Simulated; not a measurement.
# O on V(110): change of the work function, part 2 of 5

How does O on the top site change the work function of V(110) as the layer fills?

Plane-wave DFT, PBE, built-in PAW (the session's first sound run).

So far, work function, upper face (eV): step 2 (the clean slab) 4.70.

## Step 3: Adsorbate added, k-mesh 4×4×1, coverage 0.111 ML

System of this step: V36O (O/V(110)). The cell holds 37 atoms: 36 V and 1 O. Cell: a = 7.846 Å, b = 7.846 Å, c = 26.393 Å, α = 90.0°, β = 90.0°, γ = 70.5°. Vacuum lies along c.

The clean slab as it ended is repeated in the plane and the adsorbate is set on one face; the cell's size fixes the coverage, and the k-mesh shrinks with it to keep the sampling density about even. Adsorbate and upper layers relax, since the dipole depends on the height.

The input, input.yaml:

```yaml
crystal:
  lattice:
    - [6.4063874376, -4.53, 0.0]
    - [6.4063874376, 4.53, 0.0]
    - [0.0, 0.0, 26.3930936162]
  atoms:
    - { symbol: V, position: [0.0, 0.0, 0.3409982979] }
    - { symbol: V, position: [0.1666666667, 0.1666666667, 0.4219081946] }
    - { symbol: V, position: [0.0, 0.0, 0.501268491] }
    - { symbol: V, position: [0.1666666667, 0.1666666667, 0.5760254496] }
    - { symbol: V, position: [0.0, 0.3333333333, 0.3409982979] }
    - { symbol: V, position: [0.1666666667, 0.5, 0.4219081946] }
    - { symbol: V, position: [0.0, 0.3333333333, 0.501268491] }
    - { symbol: V, position: [0.1666666667, 0.5, 0.5760254496] }
    - { symbol: V, position: [0.0, 0.6666666667, 0.3409982979] }
    - { symbol: V, position: [0.1666666667, 0.8333333333, 0.4219081946] }
    - { symbol: V, position: [0.0, 0.6666666667, 0.501268491] }
    - { symbol: V, position: [0.1666666667, 0.8333333333, 0.5760254496] }
    - { symbol: V, position: [0.3333333333, 0.0, 0.3409982979] }
    - { symbol: V, position: [0.5, 0.1666666667, 0.4219081946] }
    - { symbol: V, position: [0.3333333333, 0.0, 0.501268491] }
    - { symbol: V, position: [0.5, 0.1666666667, 0.5760254496] }
    - { symbol: V, position: [0.3333333333, 0.3333333333, 0.3409982979] }
    - { symbol: V, position: [0.5, 0.5, 0.4219081946] }
    - { symbol: V, position: [0.3333333333, 0.3333333333, 0.501268491] }
    - { symbol: V, position: [0.5, 0.5, 0.5760254496] }
    - { symbol: V, position: [0.3333333333, 0.6666666667, 0.3409982979] }
    - { symbol: V, position: [0.5, 0.8333333333, 0.4219081946] }
    - { symbol: V, position: [0.3333333333, 0.6666666667, 0.501268491] }
    - { symbol: V, position: [0.5, 0.8333333333, 0.5760254496] }
    - { symbol: V, position: [0.6666666667, 0.0, 0.3409982979] }
    - { symbol: V, position: [0.8333333333, 0.1666666667, 0.4219081946] }
    - { symbol: V, position: [0.6666666667, 0.0, 0.501268491] }
    - { symbol: V, position: [0.8333333333, 0.1666666667, 0.5760254496] }
    - { symbol: V, position: [0.6666666667, 0.3333333333, 0.3409982979] }
    - { symbol: V, position: [0.8333333333, 0.5, 0.4219081946] }
    - { symbol: V, position: [0.6666666667, 0.3333333333, 0.501268491] }
    - { symbol: V, position: [0.8333333333, 0.5, 0.5760254496] }
    - { symbol: V, position: [0.6666666667, 0.6666666667, 0.3409982979] }
    - { symbol: V, position: [0.8333333333, 0.8333333333, 0.4219081946] }
    - { symbol: V, position: [0.6666666667, 0.6666666667, 0.501268491] }
    - { symbol: V, position: [0.8333333333, 0.8333333333, 0.5760254496] }
    - { symbol: O, position: [0.1666666667, 0.1666666667, 0.6590017021] }
kpoints:
  mp_grid: { grid: [4, 4, 1] }
hamiltonian:
  xc: pbe
scf:
  occupations: { method: fermi_dirac, width: 0.1 }
  convergence: { dr2_threshold: 1.0e-08 }
efield:
  axis: 3
  dipole_correction: true
  ramp_position: 0.97
  ramp_width: 0.06
relax:
  f_tol: 0.02
  max_steps: 60
  constraints:
    - { sites: [0, 1, 4, 5, 8, 9, 12, 13, 16, 17, 20, 21, 24, 25, 28, 29, 32, 33] }
output:
  bader: true
  write_potential: true
  write_density: true
  volumetric_format: npy
```

Command:

```
$ dft run input.yaml --threads 4 --pin off --max-ram 12288MiB --backend cpu --events-out ev --progress --plain --runs-dir out
```

Numbers of over 12 decimals in the logs are rounded to 6 here.

What it wrote:

```text
[...]
Crystal: 37 atoms, lattice volume = 1531.905 Å³
Basis set: ecut = 420 eV, 29831 PW (Γ), exchange–correlation on 108×108×360 points (8 copies of the dense FFT grid, shifted against one another)
Bands: 285, of which v1, the nominal top of the filled ones, is band 237 counted from 1 (236 counted from 0)
Symmetry: 4 space group operations
[...]
k-points: 7 of 16
[...]
SCF iter   1: F=—  HF=-105396.076786 eV  |F-HF|=—  |Δ(HF+E_count)|=         —  Δρ=1.42e-2  dr2=4.85e1  ethr=1.77e-3  p=-0.217 e·Å  D=-2.56e-2 V/Å  ΔV_dip=0.68 eV  dr2_dipole=1.77e1  V_vac-E_F(+/−)=5.57/4.89 eV  ⟨swp⟩=10.4  Hψ=9548  notcnv=0
[...]
SCF iter  11: F=-105395.608602 eV  HF=-105395.608602 eV  |F-HF|=4.58e-8  |Δ(HF+E_count)|=   1.48e-7  Δρ=5.84e-7  dr2=7.66e-9  ethr=2.11e-12  p=-0.266 e·Å  D=-3.14e-2 V/Å  ΔV_dip=0.83 eV  dr2_dipole=6.29e-11  V_vac-E_F(+/−)=5.61/4.78 eV  ⟨swp⟩=10.9  Hψ=13297  notcnv=0
SCF 1 converged in 11 iterations: F = -105395.608602 eV  dr2 = 7.66e-9
[...]
relax step   1: F+E_penalty+E_count = -105395.60860199 eV  Δ(F+E_penalty+E_count) = +0.000e0 eV  max|allowed force component| = 5.017e0 eV/Å  Δτ_max = 0.0000 Å  (11 SCF iters, accepted)
[...]
SCF iter  11: F=-105397.120226 eV  HF=-105397.120226 eV  |F-HF|=4.99e-9  |Δ(HF+E_count)|=   3.96e-8  Δρ=3.27e-7  dr2=2.67e-9  ethr=2.11e-12  p=-0.170 e·Å  D=-2.00e-2 V/Å  ΔV_dip=0.53 eV  dr2_dipole=3.94e-10  V_vac-E_F(+/−)=5.31/4.78 eV  ⟨swp⟩=9.9  Hψ=12296  notcnv=0
SCF 2 converged in 11 iterations: F = -105397.120226 eV  dr2 = 2.67e-9
[...]
relax step   2: F+E_penalty+E_count = -105397.12022621 eV  Δ(F+E_penalty+E_count) = -1.512e0 eV  max|allowed force component| = 4.705e0 eV/Å  Δτ_max = 0.1946 Å  (11 SCF iters, accepted)
[...]
SCF iter  11: F=-105397.425586 eV  HF=-105397.425586 eV  |F-HF|=3.75e-8  |Δ(HF+E_count)|=   3.80e-8  Δρ=3.47e-7  dr2=2.31e-9  ethr=2.11e-12  p=-0.017 e·Å  D=-2.01e-3 V/Å  ΔV_dip=0.05 eV  dr2_dipole=9.95e-12  V_vac-E_F(+/−)=4.84/4.78 eV  ⟨swp⟩=9.9  Hψ=12899  notcnv=0
SCF 3 converged in 11 iterations: F = -105397.425586 eV  dr2 = 2.31e-9
relax step   3: F+E_penalty+E_count = -105397.42558620 eV  Δ(F+E_penalty+E_count) = -3.054e-1 eV  max|allowed force component| = 7.243e0 eV/Å  Δτ_max = 0.1961 Å  (11 SCF iters, accepted)
[...]
relax step   4: F+E_penalty+E_count = -105397.85304157 eV  Δ(F+E_penalty+E_count) = -4.275e-1 eV  max|allowed force component| = 7.718e-1 eV/Å  Δτ_max = 0.0936 Å  (11 SCF iters, accepted)
[...]
relax step   5: F+E_penalty+E_count = -105397.86971579 eV  Δ(F+E_penalty+E_count) = -1.667e-2 eV  max|allowed force component| = 6.713e-1 eV/Å  Δτ_max = 0.1027 Å  (11 SCF iters, accepted)
[...]
relax step   6: F+E_penalty+E_count = -105397.89703624 eV  Δ(F+E_penalty+E_count) = -2.732e-2 eV  max|allowed force component| = 3.046e-2 eV/Å  Δτ_max = 0.0733 Å  (10 SCF iters, accepted)
SCF iter   1: F=—  HF=-105397.899703 eV  |F-HF|=—  |Δ(HF+E_count)|=         —  Δρ=5.98e-4  dr2=1.29e-2  ethr=4.05e-5  p=-0.076 e·Å  D=-9.02e-3 V/Å  ΔV_dip=0.24 eV  dr2_dipole=1.38e-5  V_vac-E_F(+/−)=5.02/4.78 eV  ⟨swp⟩=2.6  Hψ=3262  notcnv=0
[...]
SCF iter   8: F=-105397.897370 eV  HF=-105397.897370 eV  |F-HF|=3.09e-8  |Δ(HF+E_count)|=   6.10e-8  Δρ=5.66e-7  dr2=6.96e-9  ethr=2.11e-12  p=-0.077 e·Å  D=-9.10e-3 V/Å  ΔV_dip=0.24 eV  dr2_dipole=4.99e-11  V_vac-E_F(+/−)=5.02/4.78 eV  ⟨swp⟩=10.6  Hψ=13316  notcnv=0
SCF 7 converged in 8 iterations: F = -105397.897370 eV  dr2 = 6.96e-9
relax step   7: F+E_penalty+E_count = -105397.89736977 eV  Δ(F+E_penalty+E_count) = -3.335e-4 eV  max|allowed force component| = 6.088e-3 eV/Å  Δτ_max = 0.0052 Å  (8 SCF iters, accepted)
NSCF: frozen V_eff on 7 k-points
[...]
WARN: The output density's exchange-correlation potential varies sharply where the density is thin. Do not read a vacuum level from v_tot or v_xc, or from such a field of the output density. On a cell that repeats whose density bears no net charge and no dipole along the vacuum's axis use v_es (v_loc + v_h of the components); under efield.dipole_correction with no amplitude use v_es + v_field, which holds any externa [...]
SCF converged after 8 iterations
Free energy (F): -105397.897370 eV
[...]
Internal energy: -105395.849230 eV  (E = F + TS)
E sigma→0 (E₀):  -105396.873300 eV
Entropy (-TS):   -2.048140 eV (-55.355 meV/atom)
Fermi energy:    2.122685 eV
Dipole field:    D = -0.009099 V/Å  (p = -0.077031 e·Å, saw-weighted, corrected)
Work function:   Φ+ = 5.0239 eV   Φ− = 4.7838 eV
[...]
--- Forces (eV/Å), atoms counted from 1 ---
  atom   1  V     -0.01672443     0.00000000     0.55873857
  atom   2  V      0.00000000     0.00000000    -0.32063330
  atom   3  V      0.00466309     0.00000000    -0.00608846
  atom   4  V      0.00000000     0.00000000    -0.00165447
  atom   5  V      0.00000000    -0.02178618     0.53515213
  atom   6  V     -0.01915672    -0.02079071    -0.52651904
  atom   7  V      0.00000000     0.00231862     0.00216916
  atom   8  V      0.00030505     0.00185411     0.00425142
  atom   9  V      0.01419023    -0.00766105     0.54945735
  atom  10  V      0.01915672     0.02079071    -0.52651904
  atom  11  V      0.00540728     0.00198485     0.00268569
  atom  12  V     -0.00030505    -0.00185411     0.00425142
  atom  13  V      0.00000000     0.02178618     0.53515213
  atom  14  V     -0.01915672     0.02079071    -0.52651904
  atom  15  V      0.00000000    -0.00231862     0.00216916
  atom  16  V      0.00030505    -0.00185411     0.00425142
  atom  17  V      0.01672443     0.00000000     0.55873857
  atom  18  V      0.00646688     0.00000000    -0.67198651
  atom  19  V     -0.00466309     0.00000000    -0.00608846
  atom  20  V      0.00100651     0.00000000    -0.00309619
  atom  21  V     -0.01419023     0.00766105     0.54945735
  atom  22  V      0.00000000     0.02957998    -0.60620595
  atom  23  V     -0.00540728    -0.00198485     0.00268569
  atom  24  V      0.00000000     0.00521192    -0.00446081
  atom  25  V      0.01419023     0.00766105     0.54945735
  atom  26  V      0.01915672    -0.02079071    -0.52651904
  atom  27  V      0.00540728    -0.00198485     0.00268569
  atom  28  V     -0.00030505     0.00185411     0.00425142
  atom  29  V     -0.01419023    -0.00766105     0.54945735
  atom  30  V      0.00000000    -0.02957998    -0.60620595
  atom  31  V     -0.00540728     0.00198485     0.00268569
  atom  32  V      0.00000000    -0.00521192    -0.00446081
  atom  33  V      0.00000000     0.00000000     0.59862280
  atom  34  V     -0.00646688     0.00000000    -0.67198651
  atom  35  V      0.00000000     0.00000000    -0.00360013
  atom  36  V     -0.00100651     0.00000000    -0.00309619
  atom  37  O      0.00000000     0.00000000    -0.00068635
  max |Σ_I F_I| component: 5.91e-6 eV/Å
--- Band table (eV; the first three rows and the last of 7) ---
  k-point 0: bands = [... 233 lower, 2.1152, 2.1189, 2.1358, 2.1575, 2.1710, 2.1852, 2.2342, 2.2776, ... 44 higher]
  k-point 1: bands = [... 233 lower, 1.9434, 2.0543, 2.1124, 2.1262, 2.1686, 2.2337, 2.2597, 2.2911, ... 44 higher]
  k-point 2: bands = [... 233 lower, 1.9724, 2.0287, 2.0475, 2.0735, 2.1043, 2.1262, 2.1540, 2.2036, ... 44 higher]
  k-point 6: bands = [... 233 lower, 1.9699, 1.9813, 2.0334, 2.0686, 2.0845, 2.1063, 2.1139, 2.1240, ... 44 higher]
--- Relaxed structure (7 steps of the walk, 7 accepted, 0 SCFs on fresh bases) ---
  F+E_penalty+E_count = -105397.89736977 eV   max|allowed force component| = 6.088e-3 eV/Å
  atoms:
[...]
- { symbol: V, position: [0.166667, 0.166667, 0.4219081946] }
    - { symbol: V, position: [-0.000482564, -0.000482564, 0.502098] }
    - { symbol: V, position: [0.166667, 0.166667, 0.584096] }
    - { symbol: V, position: [1.6666695801248466e-11, 0.333333, 0.3409982979] }
    - { symbol: V, position: [0.166667, 0.500000, 0.4219081946] }
    - { symbol: V, position: [-0.00475473, 0.338088, 0.501130] }
    - { symbol: V, position: [0.170545, 0.505177, 0.576205] }
    - { symbol: V, position: [1.666672355682408e-11, 0.666667, 0.3409982979] }
    - { symbol: V, position: [0.166667, 0.833333, 0.4219081946] }
    - { symbol: V, position: [0.000232209, 0.667041, 0.501202] }
    - { symbol: V, position: [0.162788, 0.828156, 0.576205] }
    - { symbol: V, position: [0.333333, 1.6666695801248466e-11, 0.3409982979] }
    - { symbol: V, position: [0.500000, 0.166667, 0.4219081946] }
    - { symbol: V, position: [0.338088, -0.00475473, 0.501130] }
    - { symbol: V, position: [0.505177, 0.170545, 0.576205] }
    - { symbol: V, position: [0.333333, 0.333333, 0.3409982979] }
    - { symbol: V, position: [0.500000, 0.500000, 0.4219081946] }
    - { symbol: V, position: [0.333816, 0.333816, 0.502098] }
    - { symbol: V, position: [0.503802, 0.503802, 0.575987] }
    - { symbol: V, position: [0.333333, 0.666667, 0.3409982979] }
    - { symbol: V, position: [0.500000, 0.833333, 0.4219081946] }
    - { symbol: V, position: [0.333101, 0.666293, 0.501202] }
    - { symbol: V, position: [0.500138, 0.833195, 0.575138] }
    - { symbol: V, position: [0.666667, 1.666672355682408e-11, 0.3409982979] }
    - { symbol: V, position: [0.833333, 0.166667, 0.4219081946] }
    - { symbol: V, position: [0.667041, 0.000232209, 0.501202] }
    - { symbol: V, position: [0.828156, 0.162788, 0.576205] }
    - { symbol: V, position: [0.666667, 0.333333, 0.3409982979] }
    - { symbol: V, position: [0.833333, 0.500000, 0.4219081946] }
    - { symbol: V, position: [0.666293, 0.333101, 0.501202] }
    - { symbol: V, position: [0.833195, 0.500138, 0.575138] }
    - { symbol: V, position: [0.666667, 0.666667, 0.3409982979] }
    - { symbol: V, position: [0.833333, 0.833333, 0.4219081946] }
    - { symbol: V, position: [0.666667, 0.666667, 0.500342] }
    - { symbol: V, position: [0.829531, 0.829531, 0.575987] }
    - { symbol: O, position: [0.166667, 0.166667, 0.646281] }
--- Bader charges: 37 sites ---
  site symbol  charge [e]  shift [e]
     0      V     -0.0943     0.0000
     1      V      0.0967     0.0002
     2      V      0.0678     0.0004
     3      V      0.5683     0.0047
     4      V     -0.0957     0.0000
     5      V      0.0964     0.0002
     6      V      0.0628     0.0004
     7      V     -0.0548     0.0005
     8      V     -0.0954     0.0000
     9      V      0.0964     0.0002
    10      V      0.1205     0.0003
    11      V     -0.0548     0.0005
    12      V     -0.0957     0.0000
    13      V      0.0963     0.0002
    14      V      0.0627     0.0004
    15      V     -0.0548     0.0005
    16      V     -0.0943     0.0000
    17      V      0.0890     0.0002
    18      V      0.0678     0.0004
    19      V     -0.0884     0.0001
    20      V     -0.0954     0.0000
    21      V      0.0821     0.0000
    22      V      0.1205     0.0003
    23      V     -0.0613     0.0001
    24      V     -0.0954     0.0000
    25      V      0.0963     0.0002
    26      V      0.1205     0.0003
    27      V     -0.0548     0.0005
    28      V     -0.0954     0.0000
    29      V      0.0821     0.0000
    30      V      0.1205     0.0003
    31      V     -0.0613     0.0001
    32      V     -0.0890     0.0001
    33      V      0.0890     0.0002
    34      V      0.1289     0.0003
    35      V     -0.0884     0.0001
    36      O     -0.8955     0.0044
  estimated error of the sums over rays = 7.1e-4 e
```

Elapsed: 22 min, on 4 threads of Intel Xeon Platinum 8259CL at 2.50GHz (Skylake/Cascade Lake), shared host; peak memory 8.2 GiB.

Relaxation path:

| step | energy less that of the first step (eV) | largest force component (eV/Å) |
| --- | --- | --- |
| 1 | 0.0000 | 5.0172 |
| 2 | -1.5116 | 4.7053 |
| 3 | -1.8170 | 7.2430 |
| 4 | -2.2444 | 0.7718 |
| 5 | -2.2611 | 0.6713 |
| 6 | -2.2884 | 0.0305 |
| 7 | -2.2888 | 0.0061 |

Forces are held to the 4 operations that the run works with; a distortion that breaks them can't arise in this run.

The atoms that moved most (Å):

| atom | dx | dy | dz | length |
| --- | --- | --- | --- | --- |
| O37 | 0.000 | 0.000 | -0.336 | 0.336 |
| V4 | 0.000 | 0.000 | 0.213 | 0.213 |
| V16 | 0.058 | -0.006 | 0.005 | 0.059 |
| V8 | 0.058 | 0.006 | 0.005 | 0.059 |
| V12 | -0.058 | -0.006 | 0.005 | 0.059 |
| V28 | -0.058 | 0.006 | 0.005 | 0.059 |
| V36 | -0.049 | 0.000 | -0.001 | 0.049 |
| V20 | 0.049 | 0.000 | -0.001 | 0.049 |

Final coordinates:

```cif
data_structure
_symmetry_space_group_name_H-M 'P 1'
_symmetry_Int_Tables_number 1
_cell_length_a 7.8462
_cell_length_b 7.8462
_cell_length_c 26.3931
_cell_angle_alpha 90.000
_cell_angle_beta 90.000
_cell_angle_gamma 70.529
_cell_volume 1531.90
loop_
_atom_site_label
_atom_site_type_symbol
_atom_site_fract_x
_atom_site_fract_y
_atom_site_fract_z
_atom_site_occupancy
V1 V 0.00000 0.00000 0.34100 1
V2 V 0.16667 0.16667 0.42191 1
V3 V 0.99952 0.99952 0.50210 1
V4 V 0.16667 0.16667 0.58410 1
V5 V 0.00000 0.33333 0.34100 1
V6 V 0.16667 0.50000 0.42191 1
V7 V 0.99525 0.33809 0.50113 1
V8 V 0.17054 0.50518 0.57620 1
V9 V 0.00000 0.66667 0.34100 1
V10 V 0.16667 0.83333 0.42191 1
V11 V 0.00023 0.66704 0.50120 1
V12 V 0.16279 0.82816 0.57620 1
V13 V 0.33333 0.00000 0.34100 1
V14 V 0.50000 0.16667 0.42191 1
V15 V 0.33809 0.99525 0.50113 1
V16 V 0.50518 0.17054 0.57620 1
V17 V 0.33333 0.33333 0.34100 1
V18 V 0.50000 0.50000 0.42191 1
V19 V 0.33382 0.33382 0.50210 1
V20 V 0.50380 0.50380 0.57599 1
V21 V 0.33333 0.66667 0.34100 1
V22 V 0.50000 0.83333 0.42191 1
V23 V 0.33310 0.66629 0.50120 1
V24 V 0.50014 0.83320 0.57514 1
V25 V 0.66667 0.00000 0.34100 1
V26 V 0.83333 0.16667 0.42191 1
V27 V 0.66704 0.00023 0.50120 1
V28 V 0.82816 0.16279 0.57620 1
V29 V 0.66667 0.33333 0.34100 1
V30 V 0.83333 0.50000 0.42191 1
V31 V 0.66629 0.33310 0.50120 1
V32 V 0.83320 0.50014 0.57514 1
V33 V 0.66667 0.66667 0.34100 1
V34 V 0.83333 0.83333 0.42191 1
V35 V 0.66667 0.66667 0.50034 1
V36 V 0.82953 0.82953 0.57599 1
O37 O 0.16667 0.16667 0.64628 1
```

This step gave:

```yaml
energy_at_zero_smearing: -105396.8733 eV
work_function_upper_face: 5.024 eV
work_function_lower_face: 4.784 eV
dipole_along_the_normal: -0.07703 e·Å
step_between_the_vacuum_levels: 0.2402 eV
```

Running mean over 2.135 Å of the planar mean; the ramp of the sawtooth is left out. Electron's electrostatic potential energy less the Fermi level against z:

| z (Å) | electron's electrostatic potential energy less the Fermi level (eV) |
| --- | --- |
| 3.5 | 4.78 |
| 4.0 | 4.78 |
| 4.5 | 4.78 |
| 5.0 | 4.77 |
| 5.5 | 4.74 |
| 6.0 | 4.65 |
| 6.5 | 4.36 |
| 7.0 | 3.50 |
| 7.5 | 0.948 |
| 8.0 | -3.01 |
| 8.5 | -6.54 |
| 9.0 | -7.87 |
| 9.5 | -7.87 |
| 10.0 | -7.76 |
| 10.5 | -7.73 |
| 11.0 | -7.75 |
| 11.5 | -7.88 |
| 12.0 | -8.01 |
| 12.5 | -8.00 |
| 13.0 | -7.90 |
| 13.5 | -8.26 |
| 14.0 | -8.76 |
| 14.5 | -8.80 |
| 15.0 | -8.38 |
| 15.5 | -7.54 |
| 16.0 | -5.02 |
| 16.5 | -1.24 |
| 17.0 | 2.19 |
| 17.5 | 3.71 |
| 18.0 | 4.41 |
| 18.5 | 4.85 |
| 19.0 | 4.99 |
| 19.5 | 5.02 |
| 20.0 | 5.02 |
| 20.5 | 5.02 |
| 21.0 | 5.02 |
| 21.5 | 5.02 |
| 22.0 | 5.02 |
| 22.5 | 5.02 |
| 23.0 | 5.02 |

The relaxation took 7 steps and lowered the energy by 2.3 eV; the largest force on the free atoms ends at 0.0061 eV/Å.

The covered face has 5.02 eV, +0.32 eV against the clean one; the bare back face has moved by -0.01 eV, a measure of how thin the slab is.

(Continued in part 3 of 5.)

[Logs are printed without paths, hosts, clocks, repeated set-up lines and the standing remarks that a program may print on its own settings, such as how far it seeks lower states.]

[Hosts, paths, dates, database ids (printed as entryN), source tags and the programs' standing remarks are cut or masked in the printed files.]

[Maps of the electrostatic potential energy from the program leave out the sawtooth potential of an applied field or a dipole correction, so their vacuum need not be flat; planar profiles and work functions include it.]
